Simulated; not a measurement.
## What other settings do to the phonons of W(100) slab, 5 layers

Aim: a phonon run on W(100) slab, 5 layers at the usual settings, then tests of other inputs against it.

Method: DFT PBEsol, scalar-relativistic, plane waves, PAW; PAW set soft_1.

## 1. Starting point

The cell holds 5 atoms: 5 W. Cell: a = 3.080 Å, b = 3.080 Å, c = 36.460 Å, α = 90.0°, β = 90.0°, γ = 90.0°. Vacuum lies along c.

## 2. Zone-centre response

The cell comes from relaxations at this level that are not shown. The zone centre comes first: it holds the modes that light can see, as far as symmetry allows. No field response is asked, since the mesh shows no gap.

input.yaml

```yaml
crystal:
  lattice:
    - [3.0799851754, 0.0, 0.0]
    - [0.0, 3.0799851754, 0.0]
    - [0.0, 0.0, 36.4599902]
  atoms:
    - { symbol: W, position: [0.0, 0.0, 0.1799194055] }
    - { symbol: W, position: [0.5, 0.5, 0.2206138429] }
    - { symbol: W, position: [0.0, 0.0, 0.2650850959] }
    - { symbol: W, position: [0.5, 0.5, 0.3095563489] }
    - { symbol: W, position: [0.0, 0.0, 0.3502507863] }
  periodic: [true, true, false]
kpoints:
  mp_grid: { grid: [12, 12, 1] }
hamiltonian:
  xc: pbesol
  pseudopotentials: { kind: paw, paw: { folder: soft_1 }, xc_functional: pbe }
scf:
  occupations: { method: methfessel_paxton, width: 0.2 }
output:
  eigenvalues: true
phonons:
  method: dfpt
```

On the command line:

```sh
$ dft run input.yaml --threads 8 --pin off --max-ram 16384MiB --backend cpu --events-out ev --progress --plain --runs-dir out
```

Numbers of over 12 decimals in the logs are rounded to 6 here.

The log of the run:

```text
Warning: crystal.symmetry: narrowed to the stabiliser of the run's FFT grids — unitary ops 16 → 8. A phonons.method: dfpt run fills in the rows of the dynamical matrix that it does not solve by its symmetry operations, which is exact only for operations that map its FFT grids onto themselves: filled in by any other, the frequencies could depend on the order in which like atoms are typed, or, by more than the grids' own error, on where the crystal sits among the grids' points. Excluded: 8 operations. The run can therefore solve more perturbations, solve them on more k-points, or both, and cost more. [rest of the remark cut]
Engine: dft, aarch64-unknown-linux-gnu
Pseudopotentials: kind: paw
Pseudopotential: W, paw, valence charge 14, recommended cutoff 420 eV (normal), soft_1/W.paw
Functional definition: PBEsol
  exchange = pbesol_x
  correlation = pbesol_c
Crystal: 5 atoms, lattice volume = 345.871 Å³
Basis set: ecut = 420 eV, 6801 PW (Γ), exchange–correlation on 48×48×500 points (8 copies of the dense FFT grid, shifted against one another)
Bands: 42, of which v1, the nominal top of the filled ones, is band 35 counted from 1 (34 counted from 0)
Symmetry: 16 space group operations
k-points: 49 of 144 (irreducible under 2 space group operations, time reversal used)
Non-local potential: W, projectors of the file, l = 0: 3, l = 1: 2, l = 2: 2, l = 3: 1
PAW form: soft (Blöchl's): semilocal exchange-correlation on the pseudo side does not see the compensation charge
PAW frozen core: W, regenerated for the run's functional, and the local potential with it (the file was generated under x = pbe(κ = 0.804, μ = 0.219515), c = pbe(β = 0.066725))
PAW one-centre angular grid: W, 590 points (default); XC on 64 Gauss nodes
Initial density: superposition of atomic densities (neutral atoms: chi_scale 0, normalization atom)
Initial wavefunctions: pseudopotential atomic-orbital guess
Functional: x = pbesol(κ = 0.804, μ = 0.123457), c = pbesol(β = 0.046)
SCF iter   1: F=—  HF=-51286.481975 eV  |F-HF|=—  |Δ(HF+E_count)|=         —  Δρ=3.80e-2  dr2=3.50e1  ethr=3.10e-3  ⟨swp⟩=12.1  Hψ=14010  notcnv=0
preconditioner: auto → LDOS  [metal: Δε(μ)=0.022 eV  Ē_g=5.205 eV  σ=0.200 eV  W_gap=0.09  n_scr=44 (ndim 8)  ℏωp=10.9 eV  f_vac=0.709  D(μ)=6.72/eV (n_scr^D=20)  β→1.0]
SCF iter   2: F=—  HF=-51283.303897 eV  |F-HF|=—  |Δ(HF+E_count)|=    3.18e0  S|Δr|=    0.00e0  Δρ=2.25e-2  dr2=4.43e0  ethr=3.10e-3  ⟨swp⟩=5.4  Hψ=6392  notcnv=0  defer=34
SCF iter   3: F=—  HF=-51282.626036 eV  |F-HF|=—  |Δ(HF+E_count)|=   6.78e-1  S|Δr|=    0.00e0  Δρ=6.15e-3  dr2=5.08e-1  ethr=3.10e-3  ⟨swp⟩=4.4  Hψ=5263  notcnv=0  defer=41
SCF iter   4: F=—  HF=-51282.528789 eV  |F-HF|=—  |Δ(HF+E_count)|=   9.72e-2  S|Δr|=    0.00e0  Δρ=1.70e-3  dr2=2.31e-2  ethr=7.26e-4  ⟨swp⟩=3.3  Hψ=4036  notcnv=0  defer=39
SCF iter   5: F=—  HF=-51282.528863 eV  |F-HF|=—  |Δ(HF+E_count)|=   7.41e-5  S|Δr|=    0.00e0  Δρ=6.10e-4  dr2=3.57e-3  ethr=3.31e-5  ⟨swp⟩=3.9  Hψ=4636  notcnv=0  defer=39
SCF iter   6: F=—  HF=-51282.528951 eV  |F-HF|=—  |Δ(HF+E_count)|=   8.82e-5  S|Δr|=    0.00e0  Δρ=1.89e-4  dr2=3.76e-4  ethr=5.10e-6  ⟨swp⟩=3.7  Hψ=4182  notcnv=0  defer=39
SCF iter   7: F=—  HF=-51282.528992 eV  |F-HF|=—  |Δ(HF+E_count)|=   4.10e-5  S|Δr|=    0.00e0  Δρ=7.79e-5  dr2=3.50e-5  ethr=5.37e-7  ⟨swp⟩=3.8  Hψ=4104  notcnv=0  defer=39
SCF iter   8: F=—  HF=-51282.529024 eV  |F-HF|=—  |Δ(HF+E_count)|=   3.22e-5  S|Δr|=    0.00e0  Δρ=2.46e-5  dr2=3.45e-6  ethr=4.99e-8  ⟨swp⟩=3.7  Hψ=4313  notcnv=0  defer=39
SCF iter   9: F=—  HF=-51282.529342 eV  |F-HF|=—  |Δ(HF+E_count)|=   3.18e-4  S|Δr|=    0.00e0  Δρ=6.35e-6  dr2=2.71e-7  ethr=4.93e-9  ⟨swp⟩=3.5  Hψ=4128  notcnv=0  defer=37
SCF iter  10: F=—  HF=-51282.529342 eV  |F-HF|=—  |Δ(HF+E_count)|=   3.77e-7  S|Δr|=    0.00e0  Δρ=2.21e-6  dr2=2.31e-8  ethr=3.87e-10  ⟨swp⟩=4.1  Hψ=4930  notcnv=0  defer=37
SCF iter  11: F=—  HF=-51282.529342 eV  |F-HF|=—  |Δ(HF+E_count)|=   8.54e-8  S|Δr|=    0.00e0  Δρ=8.22e-7  dr2=3.23e-9  ethr=3.30e-11  ⟨swp⟩=3.8  Hψ=4838  notcnv=0  defer=37
SCF iter  12: F=—  HF=-51282.529342 eV  |F-HF|=—  |Δ(HF+E_count)|=   1.57e-8  S|Δr|=    0.00e0  Δρ=2.56e-7  dr2=2.83e-10  ethr=4.61e-12  ⟨swp⟩=3.9  Hψ=5117  notcnv=0  defer=37
SCF iter  13: F=—  HF=-51282.529342 eV  |F-HF|=—  |Δ(HF+E_count)|=   4.07e-9  S|Δr|=    0.00e0  Δρ=1.06e-7  dr2=8.05e-11  ethr=1.00e-12  ⟨swp⟩=3.8  Hψ=4299  notcnv=0  defer=37
SCF iter  14: F=-51282.529342 eV  HF=-51282.529342 eV  |F-HF|=4.95e-10  |Δ(HF+E_count)|=   2.08e-9  S|Δr|=    0.00e0  Δρ=3.00e-8  dr2=2.71e-12  ethr=1.00e-12  ⟨swp⟩=19.3  Hψ=18865  notcnv=0
SCF 1 converged in 14 iterations: F = -51282.529342 eV  dr2 = 2.71e-12
  greatest PAW one-centre occupation: 0.999 electrons in one spin orbital (limit 2), on the W atom at site 3 (counted from 0), in its partial waves of l = 0
DFPT response loops at Γ: preconditioner auto → none (partly filled bands, converged f_vac=0.711); β = 0.50; Broyden in place of MSR1
SCF converged after 14 iterations
Stability not checked: this state was not tested for a lower state beside it, because cold or Methfessel-Paxton smearing, or corrected tetrahedra, fill the levels in a way that the test cannot read (fill_not_monotonic; see scf.lower_state_search)
Free energy (F): -51282.529342 eV
Harris-Foulkes:  -51282.529342 eV  (|F-HF|=4.95e-10)
Internal energy: -51282.525237 eV  (E = F + TS)
E sigma→0 (E₀):  -51282.528316 eV
Entropy (-TS):   -0.004105 eV (-0.821 meV/atom)
Fermi energy:    -4.334573 eV
--- Per-component energies (eV) ---
  E_band       = -2274.911910
  E_kinetic    = 2113.324668
  E_local      = -307123.243817  (includes V_loc(G=0)·N_el)
  E_nonlocal   = -110.907610
  E_hartree    = 152411.342714
  E_xc         = -1327.128479
  E_vxc        = -1152.332081  (∫ρ·V_xc dr)
  E_paw        = -42257.539013  (= ΣΔE_a)
  E_vpaw       = -824.439341  (= ΣTr[D̂ρ^β])
  E_aug_tail   = 0.000753  (compensation charges beyond the density's cutoff)
  E_ewald      = 145010.516257
  E_core_change = 1.109289  (= ΣΔE_core)
  E_smearing   = -0.004105  (= −TS)
  E_closure    = -0.000000  (closes the sum)
  Σ components = -51282.529342   (vs F -51282.529342, Δ=0.00e0)
--- Band table (eV; the first three rows and the last of 49) ---
  k-point 0: bands = [... 31 lower, -5.0077, -4.9826, -4.7492, -4.6236, -4.5694, -4.1275, -4.1275, -4.1241, ... 3 higher]
  k-point 1: bands = [... 31 lower, -5.0121, -4.9475, -4.7605, -4.6742, -4.5333, -4.4049, -3.6531, -3.5258, ... 3 higher]
  k-point 2: bands = [... 31 lower, -5.2177, -5.1275, -5.0401, -4.9659, -4.1043, -3.9728, -3.3407, -3.2239, ... 3 higher]
  k-point 48: bands = [... 31 lower, -5.1457, -5.1457, -2.3202, -2.3202, -2.2351, -2.0882, -1.6445, -1.6445, ... 3 higher]
--- Phonons (Γ-DFPT): 10 representative perturbations + reference, on 49 of 144 k-points (Σ response iterations 57) ---
  ASR residual: 1.118e-4 → 0.000e0 eV/Å²; symmetrization residual: 1.137e-4 eV/Å²
  The last average, over the group as it would stand without the narrowing to the FFT grids, took up to 3.591e-5 eV/Å² of the zone centre's force constants
  ASR residual per site (eV/Å²): 4.32e-5 4.73e-5 1.12e-4 1.64e-5 1.89e-5
  Γ frequencies (cm⁻¹): 0.00 0.00 0.00 60.23 60.23 86.58 86.58 103.63 150.30 150.30 157.93 172.07 172.07 180.07 200.78
  non-analytic LO–TO correction: not included (Born effective charges unavailable; polar crystals: no LO–TO splitting at Γ)
```

Wall time 3 min (8 threads of Arm Neoverse V1, shared host); peak memory 2.6 GiB.

Numbers from this step:

```
gap on the k-mesh                                       : 0 eV
sum-rule residual before enforcement                    : 1.12e-4 eV/Å²
point group                                             : 4/mmm
area per atom                                           : 1.897 Å²
highest optical mode at the zone centre (no LO-TO term) : 200.8 cm⁻¹
lowest optical zone-centre mode                         : 60.23 cm⁻¹
```

Patterns of degenerate modes are one choice out of their space. Modes at Γ:

```
mode  frequency (cm⁻¹)  symmetry
   1               0.0  acoustic
   2               0.0  acoustic
   3               0.0  acoustic
   4              60.2        Eg
   5              60.2        Eg
   6              86.6        Eu
   7              86.6        Eu
   8             103.6       A1g
   9             150.3        Eg
  10             150.3        Eg
  11             157.9       A2u
  12             172.1        Eu
  13             172.1        Eu
  14             180.1       A2u
  15             200.8       A1g
```

Displacements in mode 4 (60.2 cm⁻¹), the largest set to 1:
```
W1  -0.34 -1.00  0.00
W2  -0.19 -0.55  0.00
W3   0.00  0.00  0.00
W4   0.19  0.55  0.00
W5   0.34  1.00  0.00
```

Displacements in mode 7 (86.6 cm⁻¹), the largest set to 1:
```
W1   0.01  1.00  0.00
W2  -0.01 -0.62  0.00
W3  -0.01 -0.76  0.00
W4  -0.01 -0.62  0.00
W5   0.01  1.00  0.00
```

Before it was imposed, the acoustic sum rule was missed by 1.1e-4 eV/Å². Small misses are needed for a sound result but don't prove that mesh and cutoff are converged. The lowest optical mode is real, 60.2 cm⁻¹.

## 3. Phonons on a q mesh

Stability and thermal properties need the whole zone. Linear response on a 2×2×1 q mesh gives force constants as far as a supercell of that size would.

input.yaml, as its differences from that of step 2:

```diff
@@ -23 +23,6 @@
   method: dfpt
+  qmesh: [2, 2, 1]
+  temperatures: { t_max: 1000, t_step: 50 }
+  qpath:
+    path: [[0.0, 0.0, 0.0], [0.0, 0.5, 0.0], [0.5, 0.5, 0.0], [0.0, 0.0, 0.0]]
+    npoints: 10
```

The log of the run:

```text
[...]
Crystal: 5 atoms, lattice volume = 345.871 Å³
Basis set: ecut = 420 eV, 6801 PW (Γ), exchange–correlation on 48×48×500 points (8 copies of the dense FFT grid, shifted against one another)
Bands: 42, of which v1, the nominal top of the filled ones, is band 35 counted from 1 (34 counted from 0)
[... 1 set-up line as in the run before ...]
k-points: 28 of 144 (irreducible under 8 space group operations)
[...]
SCF iter   1: F=—  HF=-51286.480712 eV  |F-HF|=—  |Δ(HF+E_count)|=         —  Δρ=3.80e-2  dr2=3.50e1  ethr=3.10e-3  ⟨swp⟩=12.1  Hψ=7991  notcnv=0
[...]
SCF iter  14: F=-51282.529342 eV  HF=-51282.529342 eV  |F-HF|=1.75e-10  |Δ(HF+E_count)|=   1.86e-9  S|Δr|=    0.00e0  Δρ=2.78e-8  dr2=2.53e-12  ethr=1.00e-12  ⟨swp⟩=18.9  Hψ=10524  notcnv=0
SCF 1 converged in 14 iterations: F = -51282.529342 eV  dr2 = 2.53e-12
[...]
phonons: the bands overlap, so this run is a metal and interpolates without the dipole-dipole term. If the crystal is really an insulator or semiconductor, its LO-TO splitting is missing
NSCF: frozen V_eff on 28 k-points
[...]
DFPT response loops at q = (0, 0, 0) (fractional): preconditioner auto → none (partly filled bands, converged f_vac=0.711); β = 0.50; Broyden in place of MSR1
[...]
SCF converged after 14 iterations
[...]
Free energy (F): -51282.529342 eV
[...]
Internal energy: -51282.525237 eV  (E = F + TS)
E sigma→0 (E₀):  -51282.528316 eV
Entropy (-TS):   -0.004105 eV (-0.821 meV/atom)
Fermi energy:    -4.334572 eV
[...]
--- Band table (eV; the first three rows and the last of 28) ---
  k-point 0: bands = [... 31 lower, -5.0077, -4.9826, -4.7492, -4.6236, -4.5694, -4.1275, -4.1275, -4.1241, ... 3 higher]
  k-point 1: bands = [... 31 lower, -5.0121, -4.9475, -4.7605, -4.6742, -4.5333, -4.4049, -3.6531, -3.5258, ... 3 higher]
  k-point 2: bands = [... 31 lower, -5.2177, -5.1275, -5.0401, -4.9659, -4.1043, -3.9728, -3.3407, -3.2239, ... 3 higher]
  k-point 27: bands = [... 31 lower, -5.1457, -5.1457, -2.3202, -2.3202, -2.2351, -2.0882, -1.6445, -1.6445, ... 3 higher]
--- Phonons (Γ-DFPT): 10 representative perturbations + reference (Σ response iterations 51) ---
  ASR residual: 1.952e-4 → 0.000e0 eV/Å²; symmetrization residual: 6.433e-5 eV/Å²
[...]
ASR residual per site (eV/Å²): 1.24e-4 1.76e-4 1.95e-4 1.40e-4 1.58e-4
[...]
--- Phonons (arbitrary-q DFPT): 3 irreducible q on the 2×2×1 mesh ---
  q = [0.0000, 0.0000, 0.0000] (star 1, of the zone-centre solve; hermiticity 7.49e-6, symmetrization 6.01e-13, taken by the last average 1.17e-6): -0.00 0.00 0.00 60.23 60.23 86.59 86.59 103.63 150.31 150.31 157.93 172.07 172.07 180.07 200.78
  q = [0.0000, -0.5000, 0.0000] (star 2, 15 solved perturbations on 49 of 144 k-point pairs; hermiticity 2.71e-6, symmetrization 2.80e-9, taken by the last average 6.70e-7): -59.69 -33.00 -27.78 -18.24 102.97 110.69 137.30 138.60 144.08 145.13 145.26 151.29 207.65 221.15 233.40
  q = [-0.5000, -0.5000, 0.0000] (star 1, 10 solved perturbations in 385 linear systems a pass and spin channel, the states on 49 of 144 k-point pairs; hermiticity 3.68e-6, symmetrization 2.11e-9, taken by the last average 1.00e-6): -100.79 -100.79 -99.04 -99.04 134.96 134.98 151.23 157.96 157.96 160.63 172.56 200.69 200.69 217.70 217.70
  sum rule: each row above includes the acoustic sum rule's correction from the zone centre's row sums; it moved no ω² by more than (0.54 cm⁻¹)²
  mesh force constants: q→R imaginary residual 9.23e-18; ASR residual 1.952e-4 → 0.000e0 eV/Å²; symmetrization residual 5.329e-15 eV/Å²
  interpolated dispersion: 31 rows × 15 modes
  density of states and harmonic sums: on the 20×20×1 q-mesh, interpolated from the force constants of a 2×2×1 supercell (no non-analytic term)
  largest difference from the sums on the solved wave vectors: F 2.64e-1 eV, S 3.42e-4 and C_V 7.83e-5 eV/K
  zero-point energy: 0.109129 eV/cell   skipped modes (ω ≤ 0): 186, of them read as no rigid motion or as one in doubt: 183 (2.840e0 modes/cell left out, lowest -100.79 cm⁻¹)   left out of the sums: 1.90e-1 of the cell's modes: C_V's classical limit lies that fraction below 3 k_B per atom; for a crystal, a wire or a layer, F and S can be off by more, and a phonons.interpolated_qmesh denser along its periods is the remedy for the sampling
```

Elapsed: 8.6 min, on 8 threads; peak memory 2.6 GiB; 65 min of CPU time.

This step gave:

| Item | Value |
| --- | --- |
| sum-rule residual before enforcement | 1.95e-4 eV/Å² |
| lowest frequency on the path | -100.8 cm⁻¹ |
| highest frequency on the path or at a solved wavevector | 233.4 cm⁻¹ |
| lowest mode on the q mesh (acoustic modes at Γ apart) | -100.8 cm⁻¹ |

Frequencies (cm⁻¹) solved at each irreducible wavevector; negative means imaginary. Frequencies by wavevector, by row:

```
q in reciprocal lattice units  star  mode 1  mode 2  mode 3  mode 4  mode 13  mode 14  mode 15
                        0 0 0     1       0       0       0    60.2    172.1    180.1    200.8
                     0 -0.5 0     2   -59.7     -33   -27.8   -18.2    207.7    221.2    233.4
                  -0.5 -0.5 0     1  -100.8  -100.8     -99     -99    200.7    217.7    217.7
```

Symmetry leaves 3 wavevectors to solve. The lowest mode among them, the acoustic zeros apart, lies at q = (-0.5, -0.5, 0) and is imaginary, 100.8i cm⁻¹, so the energy falls along it.

## 4. Test: finite displacements in a 5×5×3 supercell

The change under test: finite displacements in a 5×5×3 supercell. Against the base run the input also has a cap on SCF iterations.

This step: DFT PBEsol, scalar-relativistic, plane waves, PAW.

input.yaml, as its differences from that of step 3:

```diff
@@ -19,2 +19,3 @@
   occupations: { method: methfessel_paxton, width: 0.2 }
+  max_iter: 50
 output:
@@ -22,4 +23,4 @@
 phonons:
-  method: dfpt
-  qmesh: [2, 2, 1]
+  method: fd
+  supercell: [5, 5, 3]
   temperatures: { t_max: 1000, t_step: 50 }
```

The log of the run:

```text
Error: 2 input errors — fix all and re-run
  1. invalid value for `phonons.supercell`: axis 0: the count 5 must divide kpoints.mp_grid.grid dimension 12 — the displaced supercells solve the k-mesh folded onto them, whose points must be the deck's own; the next dimension that the batch's repeats divide is 15
  2. invalid value for `phonons.supercell`: axis 1: the count 5 must divide kpoints.mp_grid.grid dimension 12 — the displaced supercells solve the k-mesh folded onto them, whose points must be the deck's own; the next dimension that the batch's repeats divide is 15
```

The job ended after 0.02 s (8 threads; peak memory 0.033 GiB).

The program refused the input before any cycle.

The program's message: “Error: 2 input errors — fix all and re-run
  1. invalid value for `phonons.supercell`: axis 0: the count 5 must divide kpoints.mp_grid.grid dimension 12 — the displaced supercells solve the k-mesh fol …”

The fault put into the input: a supercell that doesn't divide the k mesh.

## 5. Summary of results

| Item | Value |
| --- | --- |
| highest optical mode at the zone centre (no LO-TO term), base | 201 cm⁻¹ |
| lowest optical zone-centre mode, base | 60.2 cm⁻¹ |

**Reading.** With finite displacements in a 5×5×3 supercell the run was refused at the start: a supercell that doesn't divide the k mesh. The base run itself has imaginary modes: it ran to its end, but the structure is not a minimum. The q mesh stands for a supercell only 6.2 Å across, so branches between the solved wavevectors are rough. With no gap, or one that is small against the smearing, the frequencies hang on the k mesh and the smearing, most of all near Kohn anomalies. In a sheet or slab the interpolated bending branch near Γ is rough, since the rotational sum rule isn't imposed. Spin-orbit coupling is left out, which can matter for the heavy elements here. The PAW files were made for PBE and serve the other functionals too. The starting cell was built on a prototype and not taken from a measurement. These are harmonic frequencies at zero temperature: anharmonic shifts, linewidths and thermal expansion are left out.

[Logs are printed without paths, hosts, clocks, repeated set-up lines and the standing remarks that a program may print on its own settings, such as how far it seeks lower states.]

[Hosts, paths, dates, database ids (printed as entryN), source tags and the programs' standing remarks are cut or masked in the printed files.]
